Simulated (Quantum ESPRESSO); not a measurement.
# ordered Mg(1-x)Ca(x)O in the cubic cell: a series in the share x of Ca, part 3 of 6

Wanted: a table for ordered Mg(1-x)Ca(x)O in the cubic cell against the share x of Ca, and what can be fitted to it.

Quantum ESPRESSO 7.5; plane-wave DFT, LDA, GBRV ultrasoft pseudopotentials.

So far. Step 2 (Relaxing cell and ions, 0):  The last row is no step: it is a fresh SCF in the final cell with a new plane-wave basis, +3 meV from the row before.

### Step 4. Complex band structure, 0

Level of this step: complex band structure by pwcond; plane-wave DFT, LDA, GBRV ultrasoft pseudopotentials (Quantum ESPRESSO).

pwcond with ikind = 0 solves for the decaying states at each energy.

The input, m0.cbs.in:

```
&inputcond
  outdir = './out'
  prefixl = 'm0.scf'
  band_file = 'm0.cbs'
  ikind = 0
  ewind = 4.0
  epsproj = 1e-05
  nz1 = 7
  energy0 = 6.4
  denergy = -0.2
/
3
  0.00000000 0.00000000 1.00000000
  0.50000000 0.00000000 1.00000000
  0.50000000 0.50000000 1.00000000
38
```

Run with:

```sh
OMP_NUM_THREADS=1 mpirun -n 4 pwcond.x -in m0.cbs.in > m0.cbs.out
```

What it wrote:

```text
[banner, memory and clock lines left out]
Program PWCOND v.7.5 starts

          URL

     ./out/m0.scf.save/

     IMPORTANT: XC functional enforced from input :
     Exchange-correlation= PZ
                           (   1   1   0   0   0   0   0)
     Any further DFT definition will be discarded
     Please, verify this is what you really want

     Check: negative core charge=   -0.000003
     Reading collected, re-writing distributed wavefunctions

===== INPUT FILE containing the left lead =====

     GEOMETRY:

     lattice parameter (alat)  =       7.8632  a.u.
     the volume                =     486.1822 (a.u.)^3
     the cross section         =      61.8300 (a.u.)^2
     l of the unit cell        =       1.0000 (alat)
     number of atoms/cell      =            8
     number of atomic types    =            2

     crystal axes: (cart. coord. in units of alat)
               a(1) = (  1.0000  0.0000  0.0000 )
               a(2) = (  0.0000  1.0000  0.0000 )
               a(3) = (  0.0000  0.0000  1.0000 )

   Cartesian axes

     site n.     atom                  positions (alat units)
          1        Mg     tau(  1)=(  0.0000  0.0000  1.0000  )
          2        Mg     tau(  2)=(  0.5000  0.5000  1.0000  )
          3        Mg     tau(  3)=(  0.5000  0.0000  0.5000  )
          4        Mg     tau(  4)=(  0.0000  0.5000  0.5000  )
          5        O      tau(  5)=(  0.5000  0.0000  1.0000  )
          6        O      tau(  6)=(  0.0000  0.5000  1.0000  )
          7        O      tau(  7)=(  0.0000  0.0000  0.5000  )
          8        O      tau(  8)=(  0.5000  0.5000  0.5000  )

     nr1s                      =           32
     nr2s                      =           32
     nr3s                      =           32
     nr1sx                     =           32
     nr2sx                     =           32
     nr3sx                     =           32
     nr1                       =           36
     nr2                       =           36
     nr3                       =           36
     nr1x                      =           36
     nr2x                      =           36
     nr3x                      =           36

 _______________________________
  Radii of nonlocal spheres:

     type       ibeta     ang. mom.          radius (alat units)
       Mg         1         0                    0.1926
       Mg         2         0                    0.1926
       Mg         3         0                    0.1926
       Mg         4         1                    0.1926
       Mg         5         1                    0.1926
       Mg         6         2                    0.1926
       Mg         7         2                    0.1926
       O          1         0                    0.1593
       O          2         0                    0.1593
       O          3         1                    0.1593
       O          4         1                    0.1593
       O          5         2                    0.1593
----- General information -----

----- Complex band structure calculation -----

     nrx                       =           32
     nry                       =           32
     nz1                       =            7

     energy0               =         6.4E+00
     denergy               =        -2.0E-01
     nenergy               =         38
     ecut2d                =         4.0E+01
     ewind                 =         4.0E+00
     epsproj               =         1.0E-05

     number of k_|| points=    3
                       cryst. coord.
        k(    1) = (   0.0000000   0.0000000), wk =   0.3333333
        k(    2) = (   0.5000000   0.0000000), wk =   0.3333333
        k(    3) = (   0.5000000   0.5000000), wk =   0.3333333
----- Information about left lead -----

     nocros                   =           64
     noins                    =           64
     norb                     =          192
     norbf                    =          192
     nrz                      =           32

      iorb      type   ibeta   ang. mom.   m       position (alat)
        1        1       1        0        1   taunew(   1)=(  0.0000  0.0000  0.0000)
        2        1       2        0        1   taunew(   2)=(  0.0000  0.0000  0.0000)
        3        1       3        0        1   taunew(   3)=(  0.0000  0.0000  0.0000)
        4        1       4        1        1   taunew(   4)=(  0.0000  0.0000  0.0000)
        5        1       4        1        2   taunew(   5)=(  0.0000  0.0000  0.0000)
        6        1       4        1        3   taunew(   6)=(  0.0000  0.0000  0.0000)
        7        1       5        1        1   taunew(   7)=(  0.0000  0.0000  0.0000)
        8        1       5        1        2   taunew(   8)=(  0.0000  0.0000  0.0000)
        9        1       5        1        3   taunew(   9)=(  0.0000  0.0000  0.0000)
       10        1       6        2        1   taunew(  10)=(  0.0000  0.0000  0.0000)
       11        1       6        2        2   taunew(  11)=(  0.0000  0.0000  0.0000)
       12        1       6        2        3   taunew(  12)=(  0.0000  0.0000  0.0000)
       13        1       6        2        4   taunew(  13)=(  0.0000  0.0000  0.0000)
       14        1       6        2        5   taunew(  14)=(  0.0000  0.0000  0.0000)
       15        1       7        2        1   taunew(  15)=(  0.0000  0.0000  0.0000)
       16        1       7        2        2   taunew(  16)=(  0.0000  0.0000  0.0000)
       17        1       7        2        3   taunew(  17)=(  0.0000  0.0000  0.0000)
       18        1       7        2        4   taunew(  18)=(  0.0000  0.0000  0.0000)
       19        1       7        2        5   taunew(  19)=(  0.0000  0.0000  0.0000)
       20        1       1        0        1   taunew(  20)=(  0.5000  0.5000  0.0000)
       21        1       2        0        1   taunew(  21)=(  0.5000  0.5000  0.0000)
       22        1       3        0        1   taunew(  22)=(  0.5000  0.5000  0.0000)
       23        1       4        1        1   taunew(  23)=(  0.5000  0.5000  0.0000)
       24        1       4        1        2   taunew(  24)=(  0.5000  0.5000  0.0000)
       25        1       4        1        3   taunew(  25)=(  0.5000  0.5000  0.0000)
       26        1       5        1        1   taunew(  26)=(  0.5000  0.5000  0.0000)
       27        1       5        1        2   taunew(  27)=(  0.5000  0.5000  0.0000)
       28        1       5        1        3   taunew(  28)=(  0.5000  0.5000  0.0000)
       29        1       6        2        1   taunew(  29)=(  0.5000  0.5000  0.0000)
       30        1       6        2        2   taunew(  30)=(  0.5000  0.5000  0.0000)
[...]
125        2       5        2        2   taunew( 125)=(  0.5000  0.5000  0.5000)
      126        2       5        2        3   taunew( 126)=(  0.5000  0.5000  0.5000)
      127        2       5        2        4   taunew( 127)=(  0.5000  0.5000  0.5000)
      128        2       5        2        5   taunew( 128)=(  0.5000  0.5000  0.5000)
      129        1       1        0        1   taunew( 129)=(  0.0000  0.0000  1.0000)
      130        1       2        0        1   taunew( 130)=(  0.0000  0.0000  1.0000)
      131        1       3        0        1   taunew( 131)=(  0.0000  0.0000  1.0000)
      132        1       4        1        1   taunew( 132)=(  0.0000  0.0000  1.0000)
      133        1       4        1        2   taunew( 133)=(  0.0000  0.0000  1.0000)
      134        1       4        1        3   taunew( 134)=(  0.0000  0.0000  1.0000)
      135        1       5        1        1   taunew( 135)=(  0.0000  0.0000  1.0000)
      136        1       5        1        2   taunew( 136)=(  0.0000  0.0000  1.0000)
      137        1       5        1        3   taunew( 137)=(  0.0000  0.0000  1.0000)
      138        1       6        2        1   taunew( 138)=(  0.0000  0.0000  1.0000)
      139        1       6        2        2   taunew( 139)=(  0.0000  0.0000  1.0000)
      140        1       6        2        3   taunew( 140)=(  0.0000  0.0000  1.0000)
      141        1       6        2        4   taunew( 141)=(  0.0000  0.0000  1.0000)
      142        1       6        2        5   taunew( 142)=(  0.0000  0.0000  1.0000)
      143        1       7        2        1   taunew( 143)=(  0.0000  0.0000  1.0000)
      144        1       7        2        2   taunew( 144)=(  0.0000  0.0000  1.0000)
      145        1       7        2        3   taunew( 145)=(  0.0000  0.0000  1.0000)
      146        1       7        2        4   taunew( 146)=(  0.0000  0.0000  1.0000)
      147        1       7        2        5   taunew( 147)=(  0.0000  0.0000  1.0000)
      148        1       1        0        1   taunew( 148)=(  0.5000  0.5000  1.0000)
      149        1       2        0        1   taunew( 149)=(  0.5000  0.5000  1.0000)
      150        1       3        0        1   taunew( 150)=(  0.5000  0.5000  1.0000)
      151        1       4        1        1   taunew( 151)=(  0.5000  0.5000  1.0000)
      152        1       4        1        2   taunew( 152)=(  0.5000  0.5000  1.0000)
      153        1       4        1        3   taunew( 153)=(  0.5000  0.5000  1.0000)
      154        1       5        1        1   taunew( 154)=(  0.5000  0.5000  1.0000)
      155        1       5        1        2   taunew( 155)=(  0.5000  0.5000  1.0000)
      156        1       5        1        3   taunew( 156)=(  0.5000  0.5000  1.0000)
      157        1       6        2        1   taunew( 157)=(  0.5000  0.5000  1.0000)
      158        1       6        2        2   taunew( 158)=(  0.5000  0.5000  1.0000)
      159        1       6        2        3   taunew( 159)=(  0.5000  0.5000  1.0000)
      160        1       6        2        4   taunew( 160)=(  0.5000  0.5000  1.0000)
      161        1       6        2        5   taunew( 161)=(  0.5000  0.5000  1.0000)
      162        1       7        2        1   taunew( 162)=(  0.5000  0.5000  1.0000)
      163        1       7        2        2   taunew( 163)=(  0.5000  0.5000  1.0000)
      164        1       7        2        3   taunew( 164)=(  0.5000  0.5000  1.0000)
      165        1       7        2        4   taunew( 165)=(  0.5000  0.5000  1.0000)
      166        1       7        2        5   taunew( 166)=(  0.5000  0.5000  1.0000)
      167        2       1        0        1   taunew( 167)=(  0.5000  0.0000  1.0000)
      168        2       2        0        1   taunew( 168)=(  0.5000  0.0000  1.0000)
      169        2       3        1        1   taunew( 169)=(  0.5000  0.0000  1.0000)
      170        2       3        1        2   taunew( 170)=(  0.5000  0.0000  1.0000)
      171        2       3        1        3   taunew( 171)=(  0.5000  0.0000  1.0000)
      172        2       4        1        1   taunew( 172)=(  0.5000  0.0000  1.0000)
      173        2       4        1        2   taunew( 173)=(  0.5000  0.0000  1.0000)
      174        2       4        1        3   taunew( 174)=(  0.5000  0.0000  1.0000)
      175        2       5        2        1   taunew( 175)=(  0.5000  0.0000  1.0000)
      176        2       5        2        2   taunew( 176)=(  0.5000  0.0000  1.0000)
      177        2       5        2        3   taunew( 177)=(  0.5000  0.0000  1.0000)
      178        2       5        2        4   taunew( 178)=(  0.5000  0.0000  1.0000)
      179        2       5        2        5   taunew( 179)=(  0.5000  0.0000  1.0000)
      180        2       1        0        1   taunew( 180)=(  0.0000  0.5000  1.0000)
      181        2       2        0        1   taunew( 181)=(  0.0000  0.5000  1.0000)
      182        2       3        1        1   taunew( 182)=(  0.0000  0.5000  1.0000)
      183        2       3        1        2   taunew( 183)=(  0.0000  0.5000  1.0000)
      184        2       3        1        3   taunew( 184)=(  0.0000  0.5000  1.0000)
      185        2       4        1        1   taunew( 185)=(  0.0000  0.5000  1.0000)
      186        2       4        1        2   taunew( 186)=(  0.0000  0.5000  1.0000)
      187        2       4        1        3   taunew( 187)=(  0.0000  0.5000  1.0000)
      188        2       5        2        1   taunew( 188)=(  0.0000  0.5000  1.0000)
      189        2       5        2        2   taunew( 189)=(  0.0000  0.5000  1.0000)
      190        2       5        2        3   taunew( 190)=(  0.0000  0.5000  1.0000)
      191        2       5        2        4   taunew( 191)=(  0.0000  0.5000  1.0000)
      192        2       5        2        5   taunew( 192)=(  0.0000  0.5000  1.0000)
 ngper, shell number =          193          29
 ngper, n2d =          193         107
---  E-Ef =    6.4000000  k =    0.0000000   0.0000000
---  ie =          1  ik =          1
 Nchannels of the left tip =            1
 Right moving states:
   k1(2pi/a)   k2(2pi/a)   E-Ef (eV)
   0.2704934  -0.0000000   6.4000000
 Left moving states:
   k1(2pi/a)   k2(2pi/a)   E-Ef (eV)
  -0.2704937  -0.0000000   6.4000000

---  E-Ef =    6.2000000  k =    0.0000000   0.0000000
---  ie =          2  ik =          1
 Nchannels of the left tip =            1
 Right moving states:
   k1(2pi/a)   k2(2pi/a)   E-Ef (eV)
   0.2453644  -0.0000000   6.2000000
 Left moving states:
   k1(2pi/a)   k2(2pi/a)   E-Ef (eV)
  -0.2453647  -0.0000000   6.2000000
[... further energies and points left out ...]
---  E-Ef =   -0.8000000  k =    0.5000000   0.5000000
---  ie =         37  ik =          3
 Nchannels of the left tip =            4
 Right moving states:
   k1(2pi/a)   k2(2pi/a)   E-Ef (eV)
   0.4051320  -0.0000000  -0.8000000
   0.4051381  -0.0000000  -0.8000000
   0.4059771   0.0000000  -0.8000000
   0.4059771   0.0000000  -0.8000000
 Left moving states:
   k1(2pi/a)   k2(2pi/a)   E-Ef (eV)
  -0.4051321  -0.0000000  -0.8000000
  -0.4051382  -0.0000000  -0.8000000
  -0.4059772  -0.0000000  -0.8000000
  -0.4059772  -0.0000000  -0.8000000

---  E-Ef =   -1.0000000  k =    0.5000000   0.5000000
---  ie =         38  ik =          3
 Nchannels of the left tip =            4
 Right moving states:
   k1(2pi/a)   k2(2pi/a)   E-Ef (eV)
   0.3283297  -0.0000000  -1.0000000
   0.3283334  -0.0000000  -1.0000000
   0.3288062  -0.0000000  -1.0000000
   0.3288062  -0.0000000  -1.0000000
 Left moving states:
   k1(2pi/a)   k2(2pi/a)   E-Ef (eV)
  -0.3283298  -0.0000000  -1.0000000
  -0.3283335  -0.0000000  -1.0000000
  -0.3288063  -0.0000000  -1.0000000
  -0.3288063  -0.0000000  -1.0000000

Note: The following floating-point exceptions are signalling: IEEE_UNDERFLOW_FLAG IEEE_DENORMAL
Note: The following floating-point exceptions are signalling: IEEE_UNDERFLOW_FLAG IEEE_DENORMAL
Note: The following floating-point exceptions are signalling: IEEE_UNDERFLOW_FLAG IEEE_DENORMAL
Note: The following floating-point exceptions are signalling: IEEE_UNDERFLOW_FLAG IEEE_DENORMAL
```

It took 1.9 min on 4 MPI ranks of Intel Xeon Platinum 8375C at 2.90GHz (Ice Lake), shared host; peak memory 0.32 GiB; 7.7 min of CPU time.

K across = (0, 0) in the cell's reciprocal vectors; values within 0.0025 1/Å of each other count once, columns are sorted by size at each energy, a dash where no further value was kept. Im kz of the slowest decaying states against energy, zero at the highest filled level of the SCF mesh:

```
energy (eV)  decay 1 (Å⁻¹)  decay 2 (Å⁻¹)  decay 3 (Å⁻¹)
      -1.00           0.28          0.391           1.03
      -0.80          0.335          0.453           1.03
      -0.60          0.377          0.498           1.03
      -0.40          0.412          0.535           1.03
      -0.20          0.442          0.564           1.02
       0.00          0.017          0.467          0.589
       0.20          0.142          0.312          0.489
       0.40          0.195           0.43          0.508
       0.60          0.232          0.513          0.524
       0.80           0.26          0.539          0.577
       1.00          0.283          0.551           0.63
       1.20          0.301          0.562          0.673
       1.40          0.316          0.571          0.684
       1.60          0.327          0.579          0.691
       1.80          0.336          0.586          0.697
       2.00          0.342          0.592          0.701
       2.20          0.346          0.596          0.705
       2.40          0.348            0.6          0.708
       2.60          0.348          0.602           0.71
       2.80          0.345          0.604          0.711
       3.00          0.341          0.605          0.712
       3.20          0.334          0.605          0.712
       3.40          0.325          0.604          0.711
       3.60          0.313          0.602          0.709
       3.80          0.298            0.6          0.707
       4.00           0.28          0.597          0.704
       4.20          0.258          0.593            0.7
       4.40           0.23          0.589          0.696
       4.60          0.196          0.583          0.692
       4.80          0.148          0.577          0.686
       5.00          0.063           0.57           0.68
       5.20          0.563          0.674          0.845
       5.40          0.554          0.666          0.834
       5.60          0.545          0.659          0.823
       5.80          0.535           0.65          0.811
       6.00          0.524          0.641          0.799
       6.20          0.511          0.631          0.787
       6.40          0.498           0.62          0.774
```

K across = (1/2, 0) in the cell's reciprocal vectors; values within 0.0025 1/Å of each other count once, columns are sorted by size at each energy, a dash where no further value was kept. Im kz of the slowest decaying states against energy, zero at the highest filled level of the SCF mesh:

```
energy (eV)  decay 1 (Å⁻¹)  decay 2 (Å⁻¹)  decay 3 (Å⁻¹)
      -1.00          0.319           1.21           2.35
      -0.80          0.114           1.17           2.34
      -0.60          0.136           0.22           1.12
      -0.40          0.315          0.371           1.08
      -0.20          0.381           0.49           1.04
       0.00          0.432          0.576           1.00
       0.20          0.474          0.644          0.973
       0.40           0.51          0.698          0.949
       0.60           0.54          0.743           0.93
       0.80          0.567          0.781          0.915
       1.00           0.59          0.812          0.903
       1.20           0.61          0.839          0.894
       1.40          0.628          0.863          0.887
       1.60          0.644          0.881          0.884
       1.80          0.658          0.875          0.902
       2.00           0.67           0.87          0.918
       2.20          0.681          0.865          0.932
       2.40          0.691           0.86          0.945
       2.60            0.7          0.855          0.957
       2.80          0.707           0.85          0.967
       3.00          0.713          0.845          0.977
       3.20          0.719          0.839          0.985
       3.40          0.723          0.833          0.993
       3.60          0.727          0.827           1.00
       3.80           0.73           0.82           1.01
       4.00          0.732          0.812           1.01
       4.20          0.734          0.804           1.02
       4.40          0.734          0.795           1.02
       4.60          0.735          0.785           1.03
       4.80          0.734          0.775           1.03
       5.00          0.733          0.763           1.03
       5.20          0.731          0.751           1.04
       5.40          0.729          0.738           1.04
       5.60          0.723          0.726           1.04
       5.80          0.707          0.722           1.04
       6.00           0.69          0.718           1.04
       6.20          0.671          0.713           1.04
       6.40          0.649          0.708           1.04
```

K across = (1/2, 1/2) in the cell's reciprocal vectors; values within 0.0025 1/Å of each other count once, columns are sorted by size at each energy, a dash where no further value was kept. The Im kz of the slowest decaying states by energy, zero at the highest filled level of the SCF mesh:

```
energy (eV)  decay 1 (Å⁻¹)  decay 2 (Å⁻¹)  decay 3 (Å⁻¹)
      -1.00           1.49           1.60           2.44
      -0.60           0.15           1.29              -
      -0.20          0.315           1.54           1.76
       0.00          0.366           1.52           1.94
       0.40          0.442           1.49           2.10
       0.80          0.498           1.46           2.12
       1.20           0.54           1.43           2.13
       1.40          0.557           1.42           2.14
       1.80          0.585           1.39           2.05
       2.20          0.606           1.36           1.94
       2.60           0.62           1.34           1.88
       2.80          0.625           1.32           1.85
       3.20           0.63           1.30           1.81
       3.60           0.63           1.27           1.77
       4.00          0.625           1.25           1.73
       4.20           0.62           1.24           1.71
       4.60          0.608           1.21           1.68
       5.00           0.59           1.19           1.65
       5.40          0.566           1.17           1.62
       5.60          0.552           1.15           1.60
       6.00          0.518           1.13           1.57
       6.40          0.476           1.10           1.54
```

(Continued in part 4 of 6.)

[Logs are printed without paths, hosts, clocks, repeated set-up lines and the standing remarks that a program may print on its own settings, such as how far it seeks lower states.]

[Hosts, paths, dates, database ids (printed as entryN), source tags and the programs' standing remarks are cut or masked in the printed files.]

[Maps of the electrostatic potential energy from the unnamed code leave out the sawtooth potential of an applied field or a dipole correction, so their vacuum need not be flat; planar profiles and work functions include it.]
